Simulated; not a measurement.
# Grüneisen parameters and expansion of ZrB2 (P6/mmm), part 2 of 4

Which modes of ZrB2 drive its thermal expansion?

DFT LDA, scalar-relativistic, plane waves, PAW; PAW set soft_1.

So far. Step 2 (A first coarse run): The start is under -8.5 GPa at this level and looks like a metal on this mesh. Step 5 (Tight relaxation): The residual pressure is -0.0038 GPa, small enough for phonons.

**6. Lattice dynamics at this volume, V/V0 1**

Phonons at this volume give one point of F(V, T); meshes stay fixed along the series.

input.yaml

```yaml
crystal:
  lattice:
    - [3.1326848064, 0.0, 0.0]
    - [-1.5663424032, 2.7129846244, 0.0]
    - [0.0, 0.0, 3.4896798026]
  atoms:
    - { symbol: Zr, position: [0.0, 0.0, 0.0] }
    - { symbol: B, position: [0.3333333333, 0.6666666667, 0.5] }
    - { symbol: B, position: [0.6666666667, 0.3333333333, 0.5] }
kpoints:
  mp_grid: { grid: [15, 15, 12] }
hamiltonian:
  xc: lda
  pseudopotentials: { kind: paw, paw: { folder: soft_1 }, xc_functional: pbe }
scf:
  occupations: { method: methfessel_paxton, width: 0.2 }
  lower_state_search: "off"
output:
  eigenvalues: true
phonons:
  method: dfpt
  qmesh: [3, 3, 4]
  temperatures: { t_max: 1000, t_step: 50 }
  qpath:
    path:
      - [[0.0, 0.0, 0.0], [0.5, 0.0, 0.0], [0.33333333, 0.33333333, 0.0], [0.0, 0.0, 0.0], [0.0, 0.0, 0.5], [0.5, 0.0, 0.5], [0.33333333, 0.33333333, 0.5], [0.0, 0.0, 0.5]]
      - [[0.5, 0.0, 0.5], [0.5, 0.0, 0.0]]
      - [[0.33333333, 0.33333333, 0.0], [0.33333333, 0.33333333, 0.5]]
    npoints: 10
```

Started as:

```
dft run input.yaml --threads 18 --pin off --max-ram 92160MiB --backend cuda --events-out ev --progress --plain --runs-dir out --max-vram 78GiB
```

Numbers of over 12 decimals in the logs are rounded to 6 here.

What it wrote:

```text
Warning: phonons: the dynamical matrix that this run interpolates holds no multipole term above the dipole-dipole one, and a site of this crystal is no centre of inversion, so its interpolated transverse optical and acoustic branches and sound speeds can stay off near Gamma, and the density of states and the thermodynamics with them. What a run solves at a wave vector of phonons.qpoints, Gamma apart, where the deck admits one, is free of this, and under fd what a larger phonons.supercell samples
[...]
Crystal: 3 atoms, lattice volume = 29.659 Å³
Basis set: ecut = 420 eV, 563 PW (Γ), exchange–correlation on 48×48×48 points (8 copies of the dense FFT grid, shifted against one another)
Bands: 13, of which v1, the nominal top of the filled ones, is band 9 counted from 1 (8 counted from 0)
Symmetry: 24 space group operations
k-points: 189 of 2700
[...]
SCF iter   1: F=—  HF=-4380.862935 eV  |F-HF|=—  |Δ(HF+E_count)|=         —  Δρ=5.91e-2  dr2=1.90e0  ethr=3.10e-3  ⟨swp⟩=5.0  Hψ=12065  notcnv=0
[...]
SCF iter   2: F=—  HF=-4380.421291 eV  |F-HF|=—  |Δ(HF+E_count)|=   4.42e-1  S|Δr|=    0.00e0  Δρ=2.92e-2  dr2=4.23e-1  ethr=3.10e-3  ⟨swp⟩=2.2  Hψ=4938  notcnv=0
[...]
SCF iter   8: F=-4380.294419 eV  HF=-4380.294419 eV  |F-HF|=0.00e0  |Δ(HF+E_count)|=  1.30e-10  S|Δr|=    0.00e0  Δρ=1.16e-7  dr2=1.96e-12  ethr=1.00e-12  ⟨swp⟩=4.0  Hψ=11584  notcnv=0
SCF 1 converged in 8 iterations: F = -4380.294419 eV  dr2 = 1.96e-12
[...]
SCF iter   3: F=-4380.294419 eV  HF=-4380.294419 eV  |F-HF|=2.73e-12  |Δ(HF+E_count)|=  3.64e-12  S|Δr|=    0.00e0  Δρ=1.22e-7  dr2=4.80e-12  ethr=1.00e-12  ⟨swp⟩=2.6  Hψ=6302  notcnv=0
SCF 2 converged in 3 iterations: F = -4380.294419 eV  dr2 = 4.80e-12
phonons: the bands overlap, so this run is a metal and interpolates without the dipole-dipole term. If the crystal is really an insulator or semiconductor, its LO-TO splitting is missing
[...]
NSCF: frozen V_eff on 189 k-points, pencils in batches of 32, up to order 52
[...]
NSCF: frozen V_eff on 189 k-points
[...]
DFPT response loops at q = (0, 0, 0) (fractional): preconditioner auto → Kerker (q_TF=auto, 2.510 Å⁻¹) (partly filled bands, converged f_vac=0.000); β = 1.00, the filter's whole step (`scf.mixing.beta` (0.50) is not read by the response loops under this deck's `scf.mixing.preconditioner`; to damp them name `kerker` or `kerker_dos`, under which they read `scf.mixing.beta`, and type it under 1.00, their step now; both keys bind the ground state too); Anderson in place of MSR1; while a model of the screening serves, it and β = 1 on shorter waves in the place of filter and β
[...]
SCF converged after 8 iterations
[...]
Free energy (F): -4380.294419 eV
[...]
Internal energy: -4380.294920 eV  (E = F + TS)
E sigma→0 (E₀):  -4380.294544 eV
Entropy (-TS):   0.000502 eV (0.167 meV/atom)
Fermi energy:    16.070255 eV
[...]
--- Band table (eV; the first three rows and the last of 189) ---
  k-point 0: bands = [... 5 lower, 13.3863, 13.3863, 13.4147, 13.8106, 19.6263, 19.6263, 20.4165, 20.4165]
  k-point 1: bands = [... 5 lower, 12.7126, 13.4538, 13.4538, 14.4812, 19.0464, 19.0464, 20.1920, 20.1920]
  k-point 2: bands = [... 5 lower, 11.8103, 13.6539, 13.6539, 15.3123, 18.1735, 18.1735, 19.5990, 19.5990]
  k-point 188: bands = [... 5 lower, 7.3064, 11.1667, 13.4429, 13.4429, 20.3472, 22.4793, 22.4793, 22.9351]
--- Phonons (Γ-DFPT): 4 representative perturbations + reference (Σ response iterations 16) ---
  ASR residual: 6.098e-5 → 0.000e0 eV/Å²; symmetrization residual: 1.507e-11 eV/Å²
  ASR residual per site (eV/Å²): 6.10e-5 2.09e-6 2.09e-6
  Γ frequencies (cm⁻¹): 0.00 0.00 0.00 467.68 467.68 487.91 583.73 796.60 796.60
--- Phonons (arbitrary-q DFPT): 9 irreducible q on the 3×3×4 mesh ---
  q = [0.0000, 0.0000, 0.0000] (star 1, of the zone-centre solve; hermiticity 1.86e-12, symmetrization 7.16e-14): -0.00 -0.00 0.00 467.68 467.68 487.91 583.73 796.60 796.60
  q = [0.0000, 0.0000, 0.2500] (star 2, 4 solved perturbations in 1596 linear systems a pass and spin channel, the states on 324 of 2700 k-point pairs; hermiticity 1.75e-10, symmetrization 4.81e-14): 147.71 147.71 185.64 446.84 446.84 505.63 618.29 801.27 801.27
[...]
sum rule: each row above includes the acoustic sum rule's correction from the zone centre's row sums; it moved no ω² by more than (0.43 cm⁻¹)²
  mesh force constants: q→R imaginary residual 0.00e0; ASR residual 6.098e-5 → 0.000e0 eV/Å²; symmetrization residual 2.132e-14 eV/Å²
  interpolated dispersion: 93 rows × 9 modes
  density of states and harmonic sums: on the 24×24×20 q-mesh, interpolated from the force constants of a 3×3×4 supercell (no non-analytic term)
  largest difference from the sums on the solved wave vectors: F 1.48e-2 eV, S 2.20e-5 and C_V 7.16e-6 eV/K
  zero-point energy: 0.277224 eV/cell   skipped modes (ω ≤ 0): 3   left out of the sums: 2.89e-5 of the cell's modes: C_V's classical limit lies that fraction below 3 k_B per atom; for a crystal, a wire or a layer, F and S can be off by more, and a phonons.interpolated_qmesh denser along its periods is the remedy for the sampling
```

It took 9.2 s on 1 × NVIDIA GB200 with 18 threads of Arm Neoverse V2, shared host; peak memory 1.7 GiB; 30 s of CPU time.

Numbers from this step:

| Item | Value |
| --- | --- |
| lowest frequency on the path | 0 cm⁻¹ |
| zero-point energy | 0.2772 eV/cell |
| point group | 6/mmm |
| highest frequency | 801.6 cm⁻¹ |
| Debye temperature from the second moment | 999 K |

No LO-TO term. The phonon branches at the labelled points (cm⁻¹):

| point | branch 1 | branch 2 | branch 3 | branch 4 | branch 5 | branch 6 | branch 7 | branch 8 | branch 9 |
| --- | --- | --- | --- | --- | --- | --- | --- | --- | --- |
| Γ | 0 | 0 | 0 | 468 | 468 | 488 | 584 | 797 | 797 |
| halfway | 175 | 176 | 238 | 488 | 509 | 555 | 573 | 759 | 799 |
| M | 234 | 242 | 290 | 528 | 541 | 558 | 712 | 716 | 746 |
| halfway | 247 | 248 | 285 | 545 | 558 | 567 | 684 | 721 | 749 |
| K | 254 | 270 | 270 | 553 | 553 | 643 | 666 | 666 | 766 |
| halfway | 195 | 197 | 252 | 506 | 515 | 571 | 572 | 759 | 789 |
| Γ | 0 | 0 | 0 | 468 | 468 | 488 | 584 | 797 | 797 |
| halfway | 148 | 148 | 186 | 447 | 447 | 506 | 618 | 801 | 801 |
| A | 219 | 219 | 246 | 419 | 419 | 512 | 637 | 800 | 800 |
| halfway | 233 | 235 | 238 | 478 | 535 | 544 | 628 | 768 | 787 |
| L | 237 | 254 | 258 | 526 | 562 | 610 | 686 | 734 | 738 |
| halfway | 240 | 258 | 261 | 566 | 568 | 604 | 681 | 711 | 744 |
| H | 243 | 264 | 264 | 586 | 586 | 635 | 668 | 668 | 750 |
| halfway | 233 | 240 | 243 | 503 | 541 | 563 | 624 | 763 | 778 |
| A | 219 | 219 | 246 | 419 | 419 | 512 | 637 | 800 | 800 |
| jump to L | 237 | 254 | 258 | 526 | 562 | 610 | 686 | 734 | 738 |
| halfway | 240 | 243 | 272 | 525 | 552 | 581 | 698 | 725 | 741 |
| M | 234 | 242 | 290 | 528 | 541 | 558 | 712 | 716 | 746 |
| jump to K | 254 | 270 | 270 | 553 | 553 | 643 | 666 | 666 | 766 |
| halfway | 244 | 267 | 267 | 565 | 565 | 638 | 668 | 668 | 755 |
| H | 243 | 264 | 264 | 586 | 586 | 635 | 668 | 668 | 750 |

The phonon branches as a text plot (rows in cm⁻¹):

```
    785 |******        *****************         *****
    752 |   ** **********             ************    ***********
    718 |     *** *                      ***   *      ******
    685 |      * *** *                  ***** *       ***     **
    651 |     *     **           ***         ***    **      *****
    618 |          * ***       **   ********  ******  *
    584 |*****    *     *******       *    ******      **     ***
    551 |   * ********** *           *******    **    ********
    518 |   *****     *****    ******  ***      ************
    484 |*****           ******     ***           **
    451 |                    ***   **              **
    418 |                       ****                 *
    384 |
    351 |
    317 |
    284 |     **********                                ******
    250 |   ** ******** *        ********************************
    217 |     **       * *      *******          *****
    184 |   **          ***    **
    150 |  *             *     *
    117 | **              *   *
     84 | *                * **
     50 |*                 * *
     17 |                   *
         Γ      M   K       Γ     A      L   H      A|L   M|K   H
```

Tetrahedra on 24 24 20, mean over bins of 10 cm⁻¹. Table of phonon density of states by wavenumber; read off at these points:

| wavenumber (cm⁻¹) | phonon density of states (1/cm⁻¹/cell) |
| --- | --- |
| 5 | 0 |
| 35 | 9.0e-5 |
| 65 | 3.9e-4 |
| 85 | 7.0e-4 |
| 115 | 0.00148 |
| 145 | 0.00284 |
| 175 | 0.00549 |
| 195 | 0.0091 |
| 225 | 0.0262 |
| 235 | 0.0515 |
| 255 | 0.04 |
| 285 | 0.00728 |
| 305 | 0 |
| 335 | 0 |
| 365 | 0 |
| 395 | 0 |
| 415 | 1.0e-5 |
| 445 | 0.00265 |
| 475 | 0.00873 |
| 505 | 0.0148 |
| 525 | 0.0280 |
| 545 | 0.0330 |
| 555 | 0.0312 |
| 585 | 0.0212 |
| 615 | 0.0161 |
| 635 | 0.0091 |
| 665 | 0.0104 |
| 695 | 0.00449 |
| 725 | 0.0126 |
| 745 | 0.0352 |
| 775 | 0.0177 |
| 795 | 0.0272 |
| 805 | 0.00416 |

Harmonic. Thermo, by row:

| T (K) | F_vib (meV/atom) | S (J/mol-atom/K) | C_V (J/mol-atom/K) |
| --- | --- | --- | --- |
| 0 | 92.41 | 0 | 0 |
| 50 | 92.39 | 0.159 | 0.619 |
| 100 | 92.01 | 1.512 | 3.829 |
| 150 | 90.68 | 3.721 | 7.303 |
| 200 | 88.1 | 6.285 | 10.63 |
| 250 | 84.15 | 8.975 | 13.48 |
| 300 | 78.8 | 11.64 | 15.76 |
| 350 | 72.1 | 14.21 | 17.52 |
| 400 | 64.1 | 16.64 | 18.87 |
| 450 | 54.87 | 18.93 | 19.91 |
| 500 | 44.5 | 21.07 | 20.72 |
| 550 | 33.06 | 23.07 | 21.36 |
| 600 | 20.61 | 24.95 | 21.86 |
| 650 | 7.22 | 26.72 | 22.28 |
| 700 | -7.07 | 28.39 | 22.61 |
| 750 | -22.19 | 29.95 | 22.89 |
| 800 | -38.1 | 31.44 | 23.12 |
| 850 | -54.76 | 32.85 | 23.32 |
| 900 | -72.13 | 34.19 | 23.48 |
| 950 | -90.18 | 35.46 | 23.63 |
| 1000 | -108.9 | 36.67 | 23.75 |

Phonopy on the run's constants, 21x21x17 mesh, Gaussian sigma 6.0 cm⁻¹. The modes by wavenumber; read off at these points; values in 1/cm⁻¹/cell:

| wavenumber (cm⁻¹) | B | Zr |
| --- | --- | --- |
| 0.0 | 8.9e-6 | 2.0e-5 |
| 25.0 | 5.8e-6 | 1.2e-5 |
| 50.0 | 5.0e-5 | 2.0e-4 |
| 75.0 | 1.3e-4 | 6.0e-4 |
| 100.0 | 1.8e-4 | 9.2e-4 |
| 125.0 | 2.7e-4 | 0.00155 |
| 150.0 | 4.1e-4 | 0.00286 |
| 175.0 | 5.6e-4 | 0.00511 |
| 200.0 | 7.0e-4 | 0.0100 |
| 225.0 | 8.3e-4 | 0.0276 |
| 240.0 | 7.6e-4 | 0.0525 |
| 250.0 | 4.4e-4 | 0.0437 |
| 275.0 | 2.2e-4 | 0.0193 |
| 300.0 | 0 | 3.1e-4 |
| 325.0 | 0 | 0 |
| 350.0 | 0 | 0 |
| 375.0 | 0 | 0 |
| 400.0 | 0 | 0 |
| 425.0 | 8.3e-4 | 1.8e-5 |
| 450.0 | 0.00314 | 2.2e-4 |
| 475.0 | 0.00762 | 7.4e-4 |
| 500.0 | 0.0125 | 8.9e-4 |
| 525.0 | 0.0255 | 8.5e-4 |
| 550.0 | 0.0309 | 6.1e-4 |
| 559.1 | 0.0316 | 4.9e-4 |
| 575.0 | 0.0255 | 1.4e-4 |
| 600.0 | 0.0201 | 5.3e-5 |
| 625.0 | 0.0138 | 4.0e-5 |
| 650.0 | 0.00715 | 5.0e-5 |
| 675.0 | 0.00912 | 6.0e-5 |
| 700.0 | 0.00408 | 1.5e-5 |
| 725.0 | 0.0122 | 3.4e-5 |
| 750.0 | 0.0346 | 1.2e-4 |
| 775.0 | 0.0181 | 2.0e-5 |
| 793.1 | 0.0218 | 2.0e-5 |
| 800.0 | 0.0169 | 1.0e-5 |
| 825.0 | 0 | 0 |

No LO-TO term. The modes at Γ (shares of kinetic energy by element, %):

| mode | frequency (cm⁻¹) | symmetry | Zr % | B % |
| --- | --- | --- | --- | --- |
| 1 | 0.0 | - | 81 | 19 |
| 2 | 0.0 | - | 81 | 19 |
| 3 | 0.0 | - | 81 | 19 |
| 4 | 467.7 | E1u | 19 | 81 |
| 5 | 467.7 | E1u | 19 | 81 |
| 6 | 487.9 | A2u | 19 | 81 |
| 7 | 583.7 | B1g | 0 | 100 |
| 8 | 796.6 | E2g | 0 | 100 |
| 9 | 796.6 | E2g | 0 | 100 |

Displacements in mode 4 (467.7 cm⁻¹), the largest set to 1:
```
Zr1  0.00 -0.24  0.00
B2   0.00  1.00  0.00
B3   0.00  1.00  0.00
```

Displacements in mode 7 (583.7 cm⁻¹), the largest set to 1:
```
Zr1  0.00  0.00  0.00
B2   0.00  0.00  1.00
B3   0.00  0.00 -1.00
```

No mode is imaginary beyond numerical noise at the solved wavevectors.

**7. Relaxing at fixed volume, V/V0 1.015**

Each volume of the series is relaxed in shape and positions, since modes respond to internal strain as well.

The cell differs from the one that the last finished run ended in (a 3.133 → 3.148 Å, b 3.133 → 3.148 Å, c 3.490 → 3.507 Å).

input.yaml, the sections that differ from step 6:

```yaml
crystal:
  lattice:
    - [3.1482705595, 0.0, 0.0]
    - [-1.5741352797, 2.7264822825, 0.0]
    - [0.0, 0.0, 3.5070416794]
  atoms:
    - { symbol: Zr, position: [0.0, 0.0, 0.0] }
    - { symbol: B, position: [0.3333333333, 0.6666666667, 0.5] }
    - { symbol: B, position: [0.6666666667, 0.3333333333, 0.5] }
output:
  forces: true
  stress: true
  eigenvalues: true
relax:
  adjacent_minimum: "off"
  f_tol: 0.001
  max_steps: 60
  cell: { stress_tol: 0.01, fix: [volume] }
# kpoints, hamiltonian, scf: as in step 6
# phonons: removed
```

What it wrote:

```text
[...]
Crystal: 3 atoms, lattice volume = 30.103 Å³
Basis set: ecut = 420 eV, 563 PW (Γ)
Bands: 13, of which v1, the nominal top of the filled ones, is band 9 counted from 1 (8 counted from 0)
Symmetry: 24 space group operations
[...]
k-points: 189 of 2700
[...]
k-point 188: bands = [... 5 lower, 7.1236, 10.9310, 13.1972, 13.1972, 20.0061, 22.0847, 22.0847, 22.5610]
--- Relaxed structure (3 steps of the walk, 3 accepted, 1 SCFs on fresh bases) ---
[...]
cell:  # Å, volume = 30.1034 Å³
    - [3.147413, -2.885967093328014e-11, 0]
    - [-1.573707, 2.725740, 0]
    - [0, 0, 3.508953]
  atoms:
    - { symbol: Zr, position: [0, 0, 0] }
    - { symbol: B, position: [0.333333, 0.666667, 0.5] }
    - { symbol: B, position: [0.666667, 0.333333, 0.5] }
[key lines of the parts left out:]
SCF converged after 4 iterations
Free energy (F): -4380.289115 eV
Fermi energy:    15.822695 eV
P = ⅓ Tr σ = -3.7728 GPa (-37.728 kbar)
```

It took 4.3 s on 1 × NVIDIA GB200 with 18 threads; peak memory 1.1 GiB; 20 s of CPU time.

Little changed from the start: no atom moved by 0.005 Å and no cell edge by 0.1 %.

**8. Phonons, V/V0 1.015**

The same q-mesh and k-mesh are kept at every volume, so that much of their error can cancel in the differences.

input.yaml, the sections that differ from step 7:

```yaml
crystal:
  lattice:
    - [3.1474130609, 0.0, 0.0]
    - [-1.5737065304, 2.725739667, 0.0]
    - [0.0, 0.0, 3.5089528953]
  atoms:
    - { symbol: Zr, position: [0.0, 0.0, 0.0] }
    - { symbol: B, position: [0.3333333333, 0.6666666667, 0.5] }
    - { symbol: B, position: [0.6666666667, 0.3333333333, 0.5] }
output:
  eigenvalues: true
phonons:
  method: dfpt
  qmesh: [3, 3, 4]
  temperatures: { t_max: 1000, t_step: 50 }
  qpath:
    path:
      - [[0.0, 0.0, 0.0], [0.5, 0.0, 0.0], [0.33333333, 0.33333333, 0.0], [0.0, 0.0, 0.0], [0.0, 0.0, 0.5], [0.5, 0.0, 0.5], [0.33333333, 0.33333333, 0.5], [0.0, 0.0, 0.5]]
      - [[0.5, 0.0, 0.5], [0.5, 0.0, 0.0]]
      - [[0.33333333, 0.33333333, 0.0], [0.33333333, 0.33333333, 0.5]]
    npoints: 10
# kpoints, hamiltonian, scf: as in step 7
# relax: removed
```

What it wrote:

```text
[...]
Crystal: 3 atoms, lattice volume = 30.103 Å³
Basis set: ecut = 420 eV, 563 PW (Γ), exchange–correlation on 48×48×48 points (8 copies of the dense FFT grid, shifted against one another)
Bands: 13, of which v1, the nominal top of the filled ones, is band 9 counted from 1 (8 counted from 0)
Symmetry: 24 space group operations
k-points: 189 of 2700
[...]
k-point 188: bands = [... 5 lower, 7.1236, 10.9310, 13.1972, 13.1972, 20.0061, 22.0847, 22.0847, 22.5610]
[...]
ASR residual: 4.410e-5 → 0.000e0 eV/Å²; symmetrization residual: 6.646e-10 eV/Å²
  ASR residual per site (eV/Å²): 4.41e-5 5.68e-6 5.68e-6
  Γ frequencies (cm⁻¹): 0.00 0.00 0.00 458.25 458.25 474.31 573.79 779.68 779.68
--- Phonons (arbitrary-q DFPT): 9 irreducible q on the 3×3×4 mesh ---
[...]
interpolated dispersion: 93 rows × 9 modes
[...]
[key lines of the parts left out:]
SCF converged after 8 iterations
Free energy (F): -4380.289115 eV
Fermi energy:    15.822695 eV
```

It took 9.2 s on 1 × NVIDIA GB200 with 18 threads; peak memory 1.8 GiB.

No LO-TO term. The phonon branches at the labelled points (cm⁻¹):

| point | branch 1 | branch 2 | branch 3 | branch 4 | branch 5 | branch 6 | branch 7 | branch 8 | branch 9 |
| --- | --- | --- | --- | --- | --- | --- | --- | --- | --- |
| Γ | 0 | 0 | 0 | 458 | 458 | 474 | 574 | 780 | 780 |
| halfway | 172 | 172 | 233 | 480 | 497 | 544 | 564 | 742 | 784 |
| M | 229 | 236 | 284 | 521 | 530 | 548 | 692 | 700 | 736 |
| halfway | 242 | 242 | 279 | 534 | 548 | 559 | 669 | 710 | 730 |
| K | 248 | 265 | 265 | 543 | 543 | 636 | 653 | 653 | 746 |
| halfway | 191 | 193 | 247 | 497 | 503 | 561 | 562 | 741 | 774 |
| Γ | 0 | 0 | 0 | 458 | 458 | 474 | 574 | 780 | 780 |
| halfway | 145 | 145 | 181 | 438 | 438 | 493 | 609 | 784 | 784 |
| A | 214 | 214 | 240 | 411 | 411 | 500 | 628 | 783 | 783 |
| halfway | 227 | 231 | 233 | 470 | 524 | 533 | 619 | 751 | 772 |
| L | 231 | 249 | 254 | 519 | 551 | 601 | 670 | 719 | 724 |
| halfway | 234 | 253 | 257 | 558 | 558 | 594 | 665 | 701 | 726 |
| H | 237 | 259 | 259 | 576 | 576 | 629 | 654 | 654 | 731 |
| halfway | 227 | 236 | 238 | 494 | 530 | 553 | 615 | 746 | 763 |
| A | 214 | 214 | 240 | 411 | 411 | 500 | 628 | 783 | 783 |
| jump to L | 231 | 249 | 254 | 519 | 551 | 601 | 670 | 719 | 724 |
| halfway | 235 | 238 | 267 | 518 | 541 | 572 | 682 | 706 | 731 |
| M | 229 | 236 | 284 | 521 | 530 | 548 | 692 | 700 | 736 |
| jump to K | 248 | 265 | 265 | 543 | 543 | 636 | 653 | 653 | 746 |
| halfway | 238 | 262 | 262 | 555 | 555 | 631 | 654 | 654 | 736 |
| H | 237 | 259 | 259 | 576 | 576 | 629 | 654 | 654 | 731 |

The phonon branches as a text plot (rows in cm⁻¹):

```
    768 |******        *****************         *****
    736 |   ** ***********           *************    ***********
    703 |     *****                       **   *      ******
    670 |      * *** *                  *******       ***    ****
    638 |     *     **          *****        ***   ***      *****
    605 |          * ***      **     ******** *****   *
    572 |*****    *    *******        *    ******      ***    ***
    539 |   * *********  *           ******     **    ********
    507 |   *****     *****    ******  ***      ************
    474 |*****           ******     ***           **
    441 |                    ***   **              **
    409 |                       ****                 *
    376 |
    343 |
    311 |
    278 |     **********                                ******
    245 |   ** ******** *        ********************************
    213 |     **       * *      ********         *****
    180 |  ***          ***    **
    147 |                *     *
    114 | **              *   *
     82 | *                * **
     49 |*                 * *
     16 |                   *
         Γ      M   K       Γ     A      L   H      A|L   M|K   H
```

No mode is imaginary beyond numerical noise at the solved wavevectors. The highest zone-centre mode (no LO–TO term) moved by -2.1 % for a volume change of +1.5 %.

(Continued in part 3 of 4.)

[Logs are printed without paths, hosts, clocks, repeated set-up lines and the standing remarks that a program may print on its own settings, such as how far it seeks lower states.]

[Hosts, paths, dates, database ids (printed as entryN), source tags and the programs' standing remarks are cut or masked in the printed files.]

[A step with changed settings may run another functional than the one named; its input shows which.]

[Of the runs on displaced cells, only some may be shown.]
